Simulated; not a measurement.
**Simulated STM of Ag(531)**

What would an STM show on Ag(531) at several biases?

Program: an electronic-structure code. Level of theory: plane-wave DFT, PBE, built-in PAW, in the first sound run; inputs show where later runs differ. Results are calculated unless marked as measured.

This is a report of a sequence of runs, with most program output left out.

## 1. The starting structure

The cell holds 11 atoms: 11 Ag. Its edges and angles: a = 5.009 Å, b = 5.009 Å, c = 23.913 Å, α = 90.0°, β = 90.0°, γ = 99.6°. Vacuum lies along c.

Structure file:

```cif
data_structure
_symmetry_space_group_name_H-M 'P 1'
_symmetry_Int_Tables_number 1
_cell_length_a 5.0092
_cell_length_b 5.0092
_cell_length_c 23.9134
_cell_angle_alpha 90.000
_cell_angle_beta 90.000
_cell_angle_gamma 99.594
_cell_volume 591.65
loop_
_atom_site_label
_atom_site_type_symbol
_atom_site_fract_x
_atom_site_fract_y
_atom_site_fract_z
_atom_site_occupancy
Ag1 Ag 0.77143 0.62857 0.35545 1
Ag2 Ag 0.02857 0.17143 0.38436 1
Ag3 Ag 0.28571 0.71429 0.41327 1
Ag4 Ag 0.54286 0.25714 0.44218 1
Ag5 Ag 0.80000 0.80000 0.47109 1
Ag6 Ag 0.05714 0.34286 0.50000 1
Ag7 Ag 0.31429 0.88571 0.52891 1
Ag8 Ag 0.57143 0.42857 0.55782 1
Ag9 Ag 0.82857 0.97143 0.58673 1
Ag10 Ag 0.08571 0.51429 0.61564 1
Ag11 Ag 0.34286 0.05714 0.64455 1
```

## 2. Relaxation

The structure is relaxed first, because levels and dipoles at a surface follow the positions of the outer atoms.

Input file input.yaml:

```yaml
crystal:
  lattice:
    - [5.00920652, 0.0, 0.0]
    - [-0.83486775, 4.93914424, 0.0]
    - [0.0, 0.0, 23.9133618037]
  atoms:
    - { symbol: Ag, position: [0.77142857, 0.62857143, 0.3554498138] }
    - { symbol: Ag, position: [0.02857143, 0.17142857, 0.384359851] }
    - { symbol: Ag, position: [0.28571429, 0.71428571, 0.4132698883] }
    - { symbol: Ag, position: [0.54285714, 0.25714286, 0.4421799255] }
    - { symbol: Ag, position: [0.8, 0.8, 0.4710899628] }
    - { symbol: Ag, position: [0.05714286, 0.34285714, 0.5] }
    - { symbol: Ag, position: [0.31428571, 0.88571429, 0.5289100372] }
    - { symbol: Ag, position: [0.57142857, 0.42857143, 0.5578200745] }
    - { symbol: Ag, position: [0.82857143, 0.97142857, 0.5867301117] }
    - { symbol: Ag, position: [0.08571429, 0.51428571, 0.615640149] }
    - { symbol: Ag, position: [0.34285714, 0.05714286, 0.6445501862] }
kpoints:
  mp_grid: { grid: [6, 6, 1] }
hamiltonian:
  xc: pbe
scf:
  occupations: { method: fermi_dirac, width: 0.1 }
  convergence: { dr2_threshold: 1.0e-08 }
efield:
  axis: 3
  dipole_correction: true
  ramp_position: 0.97
  ramp_width: 0.06
relax:
  f_tol: 0.015
  max_steps: 90
  constraints: [{ sites: [0, 1, 2] }]
output:
  write_potential: true
  write_density: true
  volumetric_format: npy
```

On the command line:

```bash
$ dft run input.yaml --threads 4 --pin off --max-ram 6144MiB --backend cpu --events-out ev --progress --plain --runs-dir out
```

Run time: 82 s. Hardware: 4 threads of Intel Xeon Platinum 8559C (Emerald Rapids), shared host; peak memory 2.2 GiB; 5.3 min of CPU time.

Relaxation path:

```
step  energy less that of the first step (eV)  largest force component (eV/Å)
   1                                   0.0000                          0.3206
   2                                  -0.0467                          0.1105
   3                                  -0.0537                          0.0083
   4                                  -0.0539                          0.0034
```

The atoms that moved most (Å):

```
atom     dx      dy      dz  length
 Ag9  0.071  -0.059   0.126   0.156
Ag10  0.075  -0.059   0.094   0.134
 Ag8  0.084  -0.025   0.092   0.127
Ag11  0.075  -0.059  -0.016   0.097
 Ag7  0.062  -0.042   0.046   0.088
 Ag6  0.037  -0.036   0.046   0.069
 Ag4  0.000  -0.016  -0.034   0.038
 Ag5  0.013  -0.022   0.011   0.027
```

Numbers from this step:

```
energy at zero smearing        : -83493.2579 eV
work function, upper face      : 4.072 eV
work function, lower face      : 4.037 eV
dipole along the normal        : -0.004690 e·Å
step between the vacuum levels : 0.03431 eV
```

The relaxation took 4 steps and lowered the energy by 0.054 eV; the largest force on the free atoms ends at 0.0034 eV/Å.

The work function of the upper face is 4.07 eV.

## 3. Images and spectra

This step: plane-wave DFT, PBE, built-in PAW; Tersoff-Hamann images.

In the Tersoff-Hamann model the current follows the density of the states between the Fermi level and the bias, at the tip's place. That density is a faint tail, so the mesh is dense, empty bands are added and converged tightly, and narrow windows give the spectrum.

Input file input.yaml:

```yaml
crystal:
  lattice:
    - [5.00920652, 0.0, 0.0]
    - [-0.83486775, 4.93914424, 0.0]
    - [0.0, 0.0, 23.9133618037]
  atoms:
    - { symbol: Ag, position: [0.77142857, 0.62857143, 0.3554498138] }
    - { symbol: Ag, position: [0.02857143, 0.17142857, 0.384359851] }
    - { symbol: Ag, position: [0.28571429, 0.71428571, 0.4132698883] }
    - { symbol: Ag, position: [0.5423190131, 0.2538589051, 0.4407569911] }
    - { symbol: Ag, position: [0.8017989441, 0.7956444735, 0.4715342364] }
    - { symbol: Ag, position: [0.0633972339, 0.3354798963, 0.5019035451] }
    - { symbol: Ag, position: [0.3252529159, 0.8772793993, 0.530821828] }
    - { symbol: Ag, position: [0.5872708196, 0.4234804562, 0.5616873998] }
    - { symbol: Ag, position: [0.8407608615, 0.9595685863, 0.5919977322] }
    - { symbol: Ag, position: [0.0986130593, 0.5022525097, 0.619559785] }
    - { symbol: Ag, position: [0.3558333366, 0.0451472403, 0.6438644851] }
kpoints:
  mp_grid: { grid: [12, 12, 1] }
hamiltonian:
  xc: pbe
scf:
  occupations: { method: fermi_dirac, width: 0.05 }
  convergence: { dr2_threshold: 1.0e-09 }
  n_extra_bands: 23
efield:
  axis: 3
  dipole_correction: true
  ramp_position: 0.97
  ramp_width: 0.06
output:
  band_densities:
    - { e_range: [-0.3, 0] }
    - { e_range: [-1.0, 0] }
    - { e_range: [-2.0, 0] }
    - { e_range: [0, 0.3] }
    - { e_range: [0, 1.0] }
    - { e_range: [0, 2.0] }
    - { e_range: [-2.0, -1.8] }
    - { e_range: [-1.8, -1.6] }
    - { e_range: [-1.6, -1.4] }
    - { e_range: [-1.4, -1.2] }
    - { e_range: [-1.2, -1.0] }
    - { e_range: [-1.0, -0.8] }
    - { e_range: [-0.8, -0.6] }
    - { e_range: [-0.6, -0.4] }
    - { e_range: [-0.4, -0.2] }
    - { e_range: [-0.2, 0.0] }
    - { e_range: [0.0, 0.2] }
    - { e_range: [0.2, 0.4] }
    - { e_range: [0.4, 0.6] }
    - { e_range: [0.6, 0.8] }
    - { e_range: [0.8, 1.0] }
    - { e_range: [1.0, 1.2] }
    - { e_range: [1.2, 1.4] }
    - { e_range: [1.4, 1.6] }
    - { e_range: [1.6, 1.8] }
    - { e_range: [1.8, 2.0] }
  band_residual_tolerance: 0.0001
  dos: { projected: true, e_range: [-5, 4] }
  write_potential: true
  write_density: true
  volumetric_format: npy
```

Wall time 2.1 min (4 threads); peak memory 5.5 GiB.

This step gave:

```
energy at zero smearing        : -83493.2190 eV
work function, upper face      : 3.983 eV
work function, lower face      : 3.947 eV
dipole along the normal        : -0.004966 e·Å
decay constant at -0.3 V       : 1.167 Å⁻¹
decay constant at -1 V         : 1.195 Å⁻¹
decay constant at -2 V         : 1.214 Å⁻¹
decay constant at +0.3 V       : 0.9999 Å⁻¹
decay constant at +1 V         : 0.9862 Å⁻¹
decay constant at +2 V         : 0.9699 Å⁻¹
step between the vacuum levels : 0.03632 eV
```

Tip height over the top atom over a1 and a2. Constant current at the density 1.223e-04 e/Å^3, sample bias +0.3 V.

Ten even steps from '0' (2.59 Å) to '9' (3.28 Å):
```
678899998765433345
567899988764322234
567888877653221234
566777776542111124
456676665431000123
455666554321000123
445555543210000123
445555543210000123
445555544321001123
445555554432111223
455666665543222233
456677776654332233
556778887765433334
567788888776543334
567899998876544344
678899999876544345
678999999876544345
678999999876543345
```
Columns: a1 from 0 to 0.944; rows upwards: a2 from 0 to 0.944.

Tip height over the top atom over a1 and a2. Constant current at the density 1.966e-05 e/Å^3, sample bias +2 V.

Values in Å, 12 rows by 16 columns, each cell a mean:
```
5.03 5.07 5.11 5.13 5.14 5.14 5.12 5.09 5.05 5.00 4.96 4.92 4.90 4.91 4.94 4.98
5.02 5.06 5.09 5.12 5.12 5.12 5.10 5.06 5.02 4.97 4.92 4.89 4.88 4.89 4.92 4.96
4.99 5.04 5.07 5.09 5.09 5.08 5.06 5.02 4.97 4.92 4.88 4.85 4.84 4.85 4.89 4.94
4.97 5.02 5.05 5.06 5.06 5.05 5.03 4.99 4.94 4.89 4.84 4.82 4.81 4.83 4.87 4.92
4.96 5.00 5.03 5.04 5.04 5.03 5.00 4.97 4.91 4.86 4.82 4.80 4.79 4.82 4.86 4.90
4.95 4.99 5.02 5.04 5.04 5.03 5.00 4.97 4.92 4.87 4.83 4.80 4.80 4.82 4.85 4.90
4.96 5.00 5.03 5.05 5.05 5.05 5.02 4.99 4.95 4.90 4.86 4.83 4.82 4.84 4.87 4.91
4.97 5.01 5.05 5.07 5.08 5.07 5.05 5.03 4.98 4.94 4.90 4.87 4.85 4.86 4.89 4.93
5.00 5.04 5.07 5.10 5.11 5.11 5.09 5.07 5.03 4.99 4.94 4.91 4.89 4.89 4.92 4.95
5.02 5.06 5.09 5.12 5.13 5.13 5.12 5.09 5.06 5.01 4.97 4.94 4.92 4.91 4.93 4.97
5.03 5.08 5.11 5.14 5.15 5.15 5.14 5.11 5.07 5.03 4.99 4.95 4.93 4.93 4.95 4.99
5.04 5.08 5.12 5.14 5.15 5.15 5.14 5.11 5.07 5.03 4.98 4.94 4.92 4.93 4.95 4.99
```
Columns: a1 from 0 to 0.944; rows upwards: a2 from 0 to 0.944.

Tip height over the top atom over a1 and a2. Constant current at the density 8.019e-05 e/Å^3, sample bias -1 V.

Ten even steps from '0' (2.72 Å) to '9' (3.22 Å):
```
567899999876533334
567899998765432234
567888887654322234
567777776543211234
556777655421101124
556666543210001124
455655432100001234
455554432100001234
455554432100011234
455554433211112234
455555544332222334
455566655543333334
456667776655433334
456777887765543334
556788888876544334
567889999876544334
567899999887544334
567899999876543334
```
Columns: a1 from 0 to 0.944; rows upwards: a2 from 0 to 0.944.

Tip height over the top atom over a1 and a2. Constant current at the density 1.324e-06 e/Å^3, sample bias -2 V.

Ten even steps from '0' (4.86 Å) to '9' (5.13 Å):
```
568899998765433334
567899988754322234
567788877653221223
456777766532111123
455666655421100123
345565544321000012
344555443210000012
334454433210000012
334444443211000012
334455544321111112
344555554432211122
345666665543322223
456677777654333233
456788887765433334
567889998776543334
567899999876543344
578899999876543344
578999999876543334
```
Columns: a1 from 0 to 0.944; rows upwards: a2 from 0 to 0.944.

Density over a1 and a2. Constant height 5 Å over the top atom, sample bias -0.3 V.

Ten even steps from '0' (1.34 × 1e-7 e/Å³) to '9' (2.97 × 1e-7 e/Å³):
```
677888765433222345
566777654322112234
456665543211111223
445554432110001123
344443321100000122
334433211000000122
333333211000000122
334333221100001122
344443322111111223
445554433221112233
555665544332222334
566777665443333345
677888776554434445
678899887655444456
788999987665444456
789999987665444456
788999987654434456
678999876544333345
```
Columns: a1 from 0 to 0.944; rows upwards: a2 from 0 to 0.944.

The local density of states 4 A over the top atom by energy, zero at the Fermi level; values in e/(Å³ eV):

| energy (eV) | mean over the cell | over Ag (atom 11) |
| --- | --- | --- |
| -1.90 | 1.1e-5 | 1.7e-5 |
| -1.70 | 1.0e-5 | 1.7e-5 |
| -1.50 | 9.3e-6 | 1.7e-5 |
| -1.30 | 5.7e-6 | 1.1e-5 |
| -1.10 | 3.2e-6 | 5.9e-6 |
| -0.90 | 8.1e-6 | 1.0e-5 |
| -0.70 | 6.9e-6 | 1.0e-5 |
| -0.50 | 7.2e-6 | 9.9e-6 |
| -0.30 | 8.9e-6 | 1.5e-5 |
| -0.10 | 6.8e-6 | 1.0e-5 |
| 0.10 | 4.7e-5 | 7.0e-5 |
| 0.30 | 8.5e-5 | 1.3e-4 |
| 0.50 | 7.0e-5 | 1.1e-4 |
| 0.70 | 9.1e-5 | 1.6e-4 |
| 0.90 | 6.9e-5 | 1.3e-4 |
| 1.10 | 5.4e-5 | 7.5e-5 |
| 1.30 | 8.5e-5 | 1.2e-4 |
| 1.50 | 5.5e-5 | 7.4e-5 |
| 1.70 | 5.6e-5 | 8.4e-5 |
| 1.90 | 9.3e-5 | 1.5e-4 |

States from 0 to 1 eV. The planar mean of the window's density by height over the top atom:

```
height over the top atom (Å)  planar mean of the window's density (e/Å³)
                        1.50                                     0.00671
                        1.75                                     0.00457
                        2.00                                     0.00302
                        2.25                                     0.00196
                        2.50                                     0.00126
                        2.75                                      8.0e-4
                        3.00                                      5.0e-4
                        3.25                                      3.1e-4
                        3.50                                      1.9e-4
                        3.75                                      1.2e-4
                        4.00                                      7.2e-5
                        4.25                                      4.4e-5
                        4.50                                      2.7e-5
                        4.75                                      1.6e-5
                        5.00                                      9.7e-6
                        5.25                                      5.9e-6
                        5.50                                      3.5e-6
                        5.75                                      2.1e-6
                        6.00                                      1.3e-6
                        6.25                                      7.6e-7
                        6.50                                      4.5e-7
                        6.75                                      2.7e-7
                        7.00                                      1.5e-7
```

Projected DOS per atom over height of the atomic layer and energy from the Fermi level. Layers: Ag Ag Ag Ag Ag Ag Ag Ag Ag Ag Ag from below.

Values in states/eV, 22 rows by 11 columns, each cell a mean:
```
0.08 0.10 0.08 0.09 0.08 0.08 0.08 0.10 0.08 0.10 0.10
0.07 0.07 0.07 0.07 0.06 0.04 0.06 0.07 0.07 0.07 0.09
0.17 0.13 0.13 0.14 0.11 0.11 0.11 0.14 0.13 0.13 0.17
0.29 0.16 0.14 0.15 0.12 0.17 0.12 0.15 0.14 0.16 0.27
0.24 0.14 0.13 0.13 0.15 0.14 0.14 0.13 0.13 0.14 0.21
0.14 0.19 0.17 0.14 0.18 0.15 0.18 0.15 0.17 0.20 0.14
0.17 0.25 0.18 0.16 0.18 0.20 0.18 0.16 0.18 0.25 0.16
0.27 0.17 0.19 0.19 0.21 0.17 0.21 0.19 0.19 0.17 0.26
0.40 0.22 0.22 0.26 0.25 0.18 0.26 0.26 0.21 0.22 0.38
0.33 0.28 0.23 0.24 0.21 0.24 0.21 0.24 0.23 0.27 0.32
0.20 0.24 0.20 0.17 0.17 0.19 0.17 0.17 0.21 0.24 0.20
0.27 0.32 0.26 0.19 0.24 0.22 0.23 0.19 0.27 0.34 0.24
0.24 0.19 0.16 0.17 0.16 0.19 0.15 0.17 0.16 0.19 0.24
0.43 0.25 0.22 0.22 0.20 0.27 0.21 0.22 0.23 0.25 0.42
0.37 0.30 0.22 0.22 0.23 0.28 0.23 0.21 0.22 0.29 0.35
0.17 0.22 0.22 0.20 0.16 0.18 0.16 0.20 0.22 0.22 0.18
0.80 1.02 1.08 1.06 0.95 0.94 0.98 1.10 1.15 1.07 0.99
4.47 4.72 3.87 4.03 3.58 3.73 3.47 3.94 3.80 4.56 4.32
4.84 4.03 3.54 2.99 2.99 2.91 3.07 3.04 3.67 4.19 4.40
5.15 3.57 3.21 2.45 2.58 2.71 2.60 2.45 3.19 3.77 4.31
4.33 3.93 3.47 3.47 3.28 3.56 3.20 3.47 3.37 3.77 4.20
2.93 3.48 3.32 3.43 2.84 2.76 2.83 3.28 3.28 3.28 3.46
```
Columns: height of the atomic layer (Å) from 8.5 to 15.4 (not evenly spaced); rows upwards: energy from the Fermi level (eV) from -4.97 to 3.92.

Band density in the cb plane at fractional x = 0.063, with atoms of Ag within 0.2 Å of it.

Ten steps, logarithmic in the rise over the least value, from '0' (0.00 × 1e-2 Å⁻³) to '9' (2.75 × 1e-2 Å⁻³), each cell a mean:
```
00000012345555555555555555555555443210000000
00000012344555555555555555555555432110000000
00000012345555555555555555555555432110000000
00000012345555555555555555555555432100000000
00000012345555555555555555456655432100000000
00000012345555555555565554458865542100000000
00000012345555555555665554469866542110000000
00000012345555554455897544457766542110000000
00000012345656554456998544455555542110000000
00000012345668744455786554555555432110000000
00000012346679854455665555555555432210000000
00000012345567644555555555555555443210000000
00000012345555555555555555555555543210000000
```
Columns run along c (16.0 Å, from fractional 0.18 to 0.85 of the cell), rows up along b (5.0 Å). Atoms in or near the plane, at fractional coordinates: Ag at (0.38, 0.17), Ag at (0.50, 0.34), Ag at (0.62, 0.50).

Band density in the cb plane at fractional x = 0.063, with atoms of Ag within 0.2 Å of it.

Ten steps, logarithmic in the rise over the least value, from '0' (0.00 × 1e-2 Å⁻³) to '9' (9.64 × 1e-2 Å⁻³), each cell a mean:
```
00000012345566555455555555555555432110000000
00000012345555555555555555555555432110000000
00000012345555555555555555555555432110000000
00000012345555555555555544555665532110000000
00000012345555555455555544556666543110000000
00000012344555554455555544468866543110000000
00000012344555554455665544469966543110000000
00000012345555554455897654457766543110000000
00000012345656554457998654455565542110000000
00000012346668754456786544455555432110000000
00000012356679854455565544455555432110000000
00000012346668754445555544455555432110000000
00000012345656555455555544555555432110000000
```
Columns run along c (16.0 Å, from fractional 0.18 to 0.85 of the cell), rows up along b (5.0 Å). Atoms in or near the plane, at fractional coordinates: Ag at (0.38, 0.17), Ag at (0.50, 0.34), Ag at (0.62, 0.50).

Band density in the cb plane at fractional x = 0.063, with atoms of Ag within 0.2 Å of it.

Ten steps, logarithmic in the rise over the least value, from '0' (0.00 Å⁻³) to '9' (0.24 Å⁻³), each cell a mean:
```
00000012344555544444554444444555432110000000
00000012344555444444555444445554432110000000
00000012344555444444554444445554432100000000
00000012344555444444554444445555432100000000
00000012344555444444454444446655432100000000
00000012344555444444554444468866542100000000
00000012344555444445665544479876542100000000
00000012344555544456887644457755532100000000
00000012345556544457998654455555432100000000
00000012345668754456787544445555432100000000
00000012346679864445555444445554432100000000
00000012345668754444454444445555432110000000
00000012345556544444454444444555432110000000
```
Columns run along c (16.0 Å, from fractional 0.18 to 0.85 of the cell), rows up along b (5.0 Å). Atoms in or near the plane, at fractional coordinates: Ag at (0.38, 0.17), Ag at (0.50, 0.34), Ag at (0.62, 0.50).

By hand: a state at energy E under a flat barrier decays with κ = 0.512 √(barrier in eV) Å⁻¹. For the window at +0.3 V the mean barrier is 3.98 − (+0.15) = 3.83 eV, so κ = 1.00 Å⁻¹ for states at the zone centre; the fit gives 1.00 Å⁻¹. The two agree.

Over the biases and setpoints the corrugation runs from 0.23 to 0.86 Å.

## 4. The same run with other settings

A run with a changed input: it repeats the earlier run that gave the images with kpoints.mp_grid.grid from [12, 12, 1] to [3, 3, 1]; its output block differs too.

input.yaml, the sections that differ from step 3:

```yaml
kpoints:
  mp_grid: { grid: [3, 3, 1] }
output:
  band_densities: [{ e_range: [-1.0, 0] }, { e_range: [0, 1.0] }]
  write_potential: true
  write_density: true
  volumetric_format: npy
# crystal, hamiltonian, scf, efield: as in step 3
```

Wall time 9.6 s (4 threads); peak memory 1.7 GiB; 36 s of CPU time.

| quantity | this run | earlier run | difference |
| --- | --- | --- | --- |
| work function, upper face (eV) | 4.040 | 3.983 | 0.056 |
| work function, lower face (eV) | 4.000 | 3.947 | 0.053 |
| dipole along the normal (e·Å) | -0.005463 | -0.004966 | -5.0e-4 |
| decay constant at -1 V (Å⁻¹) | 1.201 | 1.195 | 0.0058 |
| corrugation at -1 V, setpoint from 3 Å (Å) | 0.2249 | 0.4938 | -0.27 |
| decay constant at +1 V (Å⁻¹) | 0.9989 | 0.9862 | 0.013 |
| corrugation at +1 V, setpoint from 3 Å (Å) | 1.063 | 0.8584 | 0.20 |

What moves beyond 0.01 in its unit (for the dipole 0.5 % and 5e-5 e·Å, for corrugations under 0.1 Å a tenth of their size): corrugation at -1 V, setpoint from 3 Å (-0.269 Å), corrugation at +1 V, setpoint from 3 Å (+0.205 Å), dipole along the normal (-0.000497 e·Å), work function, upper face (+0.0561 eV) and work function, lower face (+0.0525 eV), among others.

The change shows in the results, which are not taken further.

(Part 1 of 2 ends here.)

[Logs are printed without paths, hosts, clocks, repeated set-up lines and the standing remarks that a program may print on its own settings, such as how far it seeks lower states.]

[Hosts, paths, dates, database ids (printed as entryN), source tags and the programs' standing remarks are cut or masked in the printed files.]
